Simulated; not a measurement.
# SiPdW in the AlB2 type: Migdal–Eliashberg transition temperature

Aim: the phonon-mediated transition temperature of SiPdW in the AlB2 type at ambient pressure, over a range of μ*. The cell shown first is a relaxed one, from steps not shown here.

Method: DFT PBEsol, scalar-relativistic, plane waves, PAW; PAW set soft_1.

Most raw output is cut from this account.

The structure was built from a prototype and need not be the compound's stable phase.

### 1. The cell after earlier relaxation steps

The structure is hexagonal, space group P-6m2 (No. 187). The conventional cell has a = 4.213 Å, b = 4.213 Å, c = 2.766 Å, α = 90.00°, β = 90.00°, γ = 120.00°. Nearest to W lie 2 W at 2.77 Å and 6 Si at 2.80 Å and 6 Pd at 2.80 Å. Nearest to Si lie 3 Pd at 2.43 Å and 2 Si at 2.77 Å and 6 W at 2.80 Å. Pd has 3 Si at 2.43 Å and 2 Pd at 2.77 Å and 6 W at 2.80 Å nearest. Farther neighbours are not listed.

### 2. Coupling and resistivity: q 3×3×3, k 6×6×9, scattering 12×12×12

The run that gives the couplings also evaluates McMillan's and Allen and Dynes's formulas and, where asked, the Eliashberg equations, over a range of μ*.

The input, input.yaml:

```yaml
crystal:
  lattice:
    - [4.2125013034, -3.1875e-06, 0.0]
    - [-2.1062478912, 3.648134736, 0.0]
    - [0.0, 0.0, 2.766313213]
  atoms:
    - { symbol: W, position: [0.0, 0.0, 0.0] }
    - { symbol: Si, position: [0.3333333333, 0.6666666667, 0.5] }
    - { symbol: Pd, position: [0.6666666667, 0.3333333333, 0.5] }
kpoints:
  mp_grid: { grid: [6, 6, 9] }
hamiltonian:
  xc: pbesol
  pseudopotentials: { kind: paw, paw: { folder: soft_1 }, xc_functional: pbe }
scf:
  occupations: { method: methfessel_paxton, width: 0.2 }
output:
  eigenvalues: true
phonons:
  method: dfpt
  qmesh: [3, 3, 3]
  temperatures: { t_max: 1000, t_step: 50 }
  qpath:
    path:
      - [[0.0, 0.0, 0.0], [0.5, 0.0, 0.0], [0.33333333, 0.33333333, 0.0], [0.0, 0.0, 0.0], [0.0, 0.0, 0.5], [0.5, 0.0, 0.5], [0.33333333, 0.33333333, 0.5], [0.0, 0.0, 0.5]]
      - [[0.5, 0.0, 0.5], [0.5, 0.0, 0.0]]
      - [[0.33333333, 0.33333333, 0.5], [0.33333333, 0.33333333, 0.0]]
    npoints: 10
  electrical_resistivity:
    mesh: [12, 12, 12]
    temperatures: [20.0, 50.0, 77.0, 100.0, 150.0, 200.0, 300.0, 400.0, 600.0, 800.0]
  superconductivity: { mesh: [12, 12, 12] }
```

Run with:

```console
> dft run input.yaml --threads 4 --pin off --max-ram 12288MiB --backend cpu --events-out ev --progress --plain --runs-dir out
```

Run time: 10 min. Hardware: 4 threads of Arm Neoverse V1, shared host; peak memory 5.3 GiB; 39 min of CPU time.

Numbers from this step:

* volume per atom: 14.17 Å³/atom
* metallic on mesh: yes
* gap on the k-mesh: 0 eV
* zero point energy: 0.09582 eV/cell
* share of imaginary modes in the plain interpolation between solved wavevectors: 0
* highest frequency, solved or plainly interpolated: 350.7 cm⁻¹
* Debye temperature (second moment): 365 K
* resistivity at 300 K: 55.33 μΩ cm, mean of the axes
* coupling constant λ: 0.8576
* density of states at the Fermi level: 1.092 states/eV a spin and cell
* log mean phonon energy ħω_log: 10.74 meV
* transport coupling constant λ_tr: 0.9825, 0.9825, 0.9651 (xx, yy, zz)
* Drude plasma energy: 4.402, 4.402, 4.967 eV (xx, yy, zz)
* resistivity times mean free path: 11.86, 11.86, 9.386 × 10⁻¹⁶ Ω m² (xx, yy, zz)
* second-moment phonon energy ħω₂: 15.49 meV

Transition temperatures:

```
  μ*  McMillan Tc (K)  Allen–Dynes Tc (K)  isotropic Fermi-surface Tc (K)  isotropic full bandwidth Tc (K)  anisotropic Fermi-surface Tc (K)  anisotropic full bandwidth Tc (K)  anisotropic narrow window Tc (K)
0.08              7.5                7.99                            7.48                             7.52                              7.75                               7.71                              7.75
 0.1             6.69                7.08                            6.47                             6.49                              6.75                               6.71                              6.73
0.12             5.91                6.22                            5.54                             5.56                              5.83                                5.8                              5.81
0.13             5.52                 5.8                             5.1                             5.13                               5.4                               5.38                              5.38
0.14             5.15                 5.4                            4.69                             4.73                              4.99                               4.98                              4.97
0.16             4.43                4.63                            3.92                             3.98                              4.23                               4.25                              4.22
 0.2             3.12                3.24                            2.62                             2.73                              2.93                               3.02                              2.96
```

### 3. Electron–phonon run: scattering mesh 18×18×20

The next rung changes the scattering mesh, which samples the Fermi surface.

input.yaml: that of step 2 with these lines changed.

```diff
@@ -29,4 +29,4 @@
   electrical_resistivity:
-    mesh: [12, 12, 12]
+    mesh: [18, 18, 20]
     temperatures: [20.0, 50.0, 77.0, 100.0, 150.0, 200.0, 300.0, 400.0, 600.0, 800.0]
-  superconductivity: { mesh: [12, 12, 12] }
+  superconductivity: { mesh: [18, 18, 20] }
```

The job ended after 12 min (4 threads; peak memory 5.3 GiB).

Numbers from this step:

```
resistivity at 300 K                 : 52.15 μΩ cm, mean of the axes
coupling constant λ                  : 0.8594
density of states at the Fermi level : 1.08 states/eV a spin and cell
log mean phonon energy ħω_log        : 10.62 meV
transport coupling constant λ_tr     : 0.9775, 0.9775, 0.9329 (xx, yy, zz)
Drude plasma energy                  : 4.516, 4.516, 4.947 eV (xx, yy, zz)
resistivity times mean free path     : 11.78, 11.78, 9.359 × 10⁻¹⁶ Ω m² (xx, yy, zz)
second-moment phonon energy ħω₂      : 15.38 meV
```

Transition temperatures:

```
  μ*  McMillan Tc (K)  Allen–Dynes Tc (K)  isotropic Fermi-surface Tc (K)  isotropic full bandwidth Tc (K)  anisotropic Fermi-surface Tc (K)  anisotropic full bandwidth Tc (K)  anisotropic narrow window Tc (K)
0.08             7.45                7.93                            7.43                             7.42                               7.7                                7.6                              7.66
 0.1             6.64                7.03                            6.43                             6.42                               6.7                               6.62                              6.66
0.12             5.87                6.18                             5.5                             5.51                              5.79                               5.73                              5.75
0.13             5.49                5.77                            5.07                             5.09                              5.36                               5.32                              5.33
0.14             5.12                5.37                            4.66                             4.69                              4.95                               4.93                              4.93
0.16             4.41                4.61                            3.89                             3.96                               4.2                               4.22                              4.19
 0.2             3.11                3.23                            2.61                             2.74                              2.92                               3.01                              2.94
```

Between step 2 and this run (scattering mesh 18×18×20) the value for the log mean phonon energy ħω_log moves from 10.7 meV to 10.6 meV.

### 4. Resistivity: q 3×3×3, k 9×9×9, scattering 12×12×16

The next rung changes the k mesh of the density and its response; the scattering mesh, which samples the Fermi surface.

input.yaml: that of step 3 with these lines changed.

```diff
@@ -10,3 +10,3 @@
 kpoints:
-  mp_grid: { grid: [6, 6, 9] }
+  mp_grid: { grid: [9, 9, 9] }
 hamiltonian:
@@ -29,4 +29,4 @@
   electrical_resistivity:
-    mesh: [18, 18, 20]
+    mesh: [12, 12, 16]
     temperatures: [20.0, 50.0, 77.0, 100.0, 150.0, 200.0, 300.0, 400.0, 600.0, 800.0]
-  superconductivity: { mesh: [18, 18, 20] }
+  superconductivity: { mesh: [12, 12, 16] }
```

The job ended after 14 min (4 threads; peak memory 5.2 GiB).

This step gave:

- zero point energy: 0.09729 eV/cell
- highest frequency, solved or plainly interpolated: 351.8 cm⁻¹
- Debye temperature (second moment): 368 K
- resistivity at 300 K: 55.36 μΩ cm, mean of the axes
- coupling constant λ: 0.8914
- density of states at the Fermi level: 1.164 states/eV a spin and cell
- log mean phonon energy ħω_log: 10.87 meV
- transport coupling constant λ_tr: 1.033, 1.033, 0.956 (xx, yy, zz)
- Drude plasma energy: 4.339, 4.339, 5.04 eV (xx, yy, zz)
- resistivity times mean free path: 12.46, 12.46, 8.929 × 10⁻¹⁶ Ω m² (xx, yy, zz)
- second-moment phonon energy ħω₂: 15.65 meV

Transition temperatures:

```
  μ*  McMillan Tc (K)  Allen–Dynes Tc (K)  isotropic Fermi-surface Tc (K)  isotropic full bandwidth Tc (K)  anisotropic Fermi-surface Tc (K)  anisotropic full bandwidth Tc (K)  anisotropic narrow window Tc (K)
0.08             8.09                8.65                            8.16                             7.87                              8.42                               8.17                              8.22
 0.1             7.26                7.71                             7.1                             6.86                              7.38                               7.17                               7.2
0.12             6.46                6.82                            6.12                             5.93                              6.41                               6.25                              6.27
0.13             6.06                6.39                            5.66                             5.49                              5.96                               5.82                              5.83
0.14             5.68                5.97                            5.22                             5.08                              5.52                               5.41                              5.41
0.16             4.93                5.16                            4.41                             4.31                              4.71                               4.65                              4.63
 0.2             3.56                 3.7                            3.01                             3.01                              3.33                               3.35                               3.3
```

The Eliashberg function α²F has structure finer than the step of the table below, so its rows give means over 1 meV, whole bins alone (the curve runs from 0.171 to 43.6 meV). Peaks (meV: height): α²F 12.5: 0.757, 13.5: 0.641, 17.9: 0.435, 21.4: 0.465, 40.9: 0.382, 42.6: 0.363; α²F tr 7.0: 0.246, 12.5: 0.755, 13.5: 0.607, 17.9: 0.588, 21.4: 0.436, 40.9: 0.505, 42.9: 0.398.

The Eliashberg function α²F by phonon energy; means over each step:

```
phonon energy (meV)      α²F   α²F tr
                  1   9.1e-4   1.6e-4
                  2  0.00949  0.00425
                  3   0.0682   0.0540
                  4    0.100    0.101
                  5    0.107    0.129
                  6    0.122    0.171
                  7    0.132    0.210
                  8    0.120    0.167
                  9    0.166    0.208
                 10    0.214    0.273
                 11    0.257    0.335
                 12    0.394    0.466
                 13    0.576    0.559
                 14    0.408    0.398
                 15    0.263    0.268
                 16    0.166    0.183
                 17    0.226    0.250
                 18    0.355    0.460
                 19    0.195    0.242
                 20    0.216    0.238
                 21    0.384    0.367
                 22    0.307    0.267
                 23    0.185    0.191
                 24    0.113    0.138
                 25   0.0392   0.0399
                 26  0.00882  0.00491
                 27        0        0
                 28        0        0
                 29        0        0
                 30        0        0
                 31        0        0
                 32        0        0
                 33        0        0
                 34        0        0
                 35        0        0
                 36        0        0
                 37        0        0
                 38        0        0
                 39  0.00371  0.00732
                 40    0.149    0.226
                 41    0.297    0.375
                 42    0.141    0.105
                 43    0.206    0.232
```

The Eliashberg function α²F has structure finer than the step of the table below, so its rows give means over 2 meV, whole bins alone (the curve runs from 0.171 to 43.6 meV). Peaks (meV: height): α²F 12.5: 0.757, 13.5: 0.641, 17.9: 0.435, 21.4: 0.465; W 12.5: 0.531, 13.5: 0.536, 21.4: 0.136; Si 17.9: 0.119, 21.0: 0.139, 40.9: 0.352, 42.6: 0.301; Pd 12.5: 0.133, 14.9: 0.0875, 17.9: 0.23, 21.4: 0.213.

Eliashberg function α²F against phonon energy; means over each step:

```
phonon energy (meV)     α²F        W       Si       Pd
                  2  0.0176   0.0101   9.4e-4  0.00653
                  4  0.0981   0.0555  0.00519   0.0374
                  6   0.122   0.0634  0.00972   0.0490
                  8   0.131   0.0746  0.00973   0.0469
                 10   0.214    0.129  0.00933   0.0756
                 12   0.412    0.283   0.0351   0.0937
                 14   0.419    0.303   0.0566   0.0587
                 16   0.179   0.0473   0.0621   0.0696
                 18   0.303   0.0593   0.0780    0.166
                 20   0.240   0.0674   0.0786   0.0936
                 22   0.313   0.0836   0.0620    0.168
                 24   0.106   0.0246   0.0225   0.0586
                 26  0.0122   6.4e-4  0.00514  0.00638
                 28       0        0        0        0
                 30       0        0        0        0
                 32       0        0        0        0
                 34       0        0        0        0
                 36       0        0        0        0
                 38       0        0        0        0
                 40   0.164  0.00295    0.154  0.00721
                 42   0.205  0.00198    0.177   0.0263
```

Anisotropic full-bandwidth solution, weighted at the Fermi level. Gaps:

```
 mu*  T (K)  mean gap (meV)  5 % (meV)  95 % (meV)  mean Z
 0.1   1.79            1.15          1        1.38    1.87
 0.1   3.59             1.1      0.961        1.32    1.87
 0.1   5.38           0.893      0.783        1.08    1.88
 0.1   6.45           0.607      0.533       0.732    1.89
0.13   1.46           0.911      0.781        1.12    1.88
0.13   2.91           0.871      0.747        1.07    1.88
0.13   4.37           0.707      0.607       0.872    1.89
0.13   5.24            0.48      0.413       0.589     1.9
0.16   1.16           0.712      0.596       0.895    1.89
0.16   2.32            0.68      0.569       0.856    1.89
0.16   3.49           0.551       0.46       0.693    1.89
0.16   4.18           0.373      0.312       0.471     1.9
```

The dTc/da2F by phonon energy:

```
phonon energy (meV)  dTc/da2F (K/meV)
                  2              3.21
                  4              3.77
                  6              3.53
                  8              3.19
                 10              2.85
                 12              2.57
                 14              2.32
                 16              2.11
                 18              1.94
                 20              1.78
                 22              1.63
                 24              1.52
                 26              1.41
                 28              1.32
                 30              1.23
                 32              1.16
                 34              1.08
                 36              1.02
                 38             0.967
                 40             0.914
                 42             0.866
```

Table of share of the Fermi-level states by lambda of a state:

```
lambda of a state  share of the Fermi-level states
            0.463                                0
            0.513                           0.0045
            0.563                           0.0111
            0.613                           2.0e-4
            0.663                             0.02
            0.714                            0.141
            0.764                           0.0873
            0.814                            0.180
            0.864                            0.106
            0.914                            0.127
            0.964                           0.0722
            1.010                           0.0581
            1.060                           0.0327
            1.110                            0.048
            1.160                            0.066
            1.210                            0.021
            1.260                           0.0201
            1.310                           0.0037
            1.360                           1.0e-4
            1.420                                0
            1.470                           5.0e-4
            1.520                                0
            1.570                                0
            1.620                           1.0e-4
```

### 5. Outcome

```json
{"meshes": "q 3×3×3, k 9×9×9, scattering 12×12×16", "coupling constant λ": "0.891", "log mean phonon energy ħω_log": "10.9 meV", "Allen–Dynes Tc at μ* = 0.1": "7.71 K", "Allen–Dynes Tc at μ* = 0.13": "6.39 K", "anisotropic Eliashberg Tc at μ* = 0.1": "7.17 K", "anisotropic Eliashberg Tc at μ* = 0.13": "5.82 K"}
```

What this shows: In the last run (PBEsol, q 3×3×3, k 9×9×9, scattering 12×12×16), with λ = 0.89 and ħω_log = 10.9 meV, Tc at μ* = 0.13 is 6.1 K by McMillan's formula, 6.4 K by Allen and Dynes's and 5.8 K by the anisotropic Eliashberg equations. Raising μ* from 0.10 to 0.16 lowers the Allen–Dynes value from 7.7 to 5.2 K. The mean gap at a quarter of Tc gives 2Δ/k_B Tc = 3.63, against 3.53 in weak-coupling theory. The gap spreads from 0.78 to 1.1 meV over nine tenths of the Fermi surface. By the run's own test λ is not converged in the fine mesh: it moves by 14 % between the two finest, and by up to 22 % in the other runs. The run's transport test calls it not converged in the mesh; ρ(300 K) moves by 38 % in the component that moves most. Over the runs, λ takes the values 0.858, 0.859 and 0.891, in the order shown. No spin–orbit coupling, which matters for W. The structure is a hand-built model. The compound is a prototype filled by a generator; whether it can be made, and whether it orders so, was not tested. μ* is a typed number, phonons are harmonic, and spin fluctuations are left out; at μ* = 0.13 McMillan's formula turns 1 % in λ into about 2.0 % in Tc.

[Logs are printed without paths, hosts, clocks, repeated set-up lines and the standing remarks that a program may print on its own settings, such as how far it seeks lower states.]

[Hosts, paths, dates, database ids (printed as entryN), source tags and the programs' standing remarks are cut or masked in the printed files.]
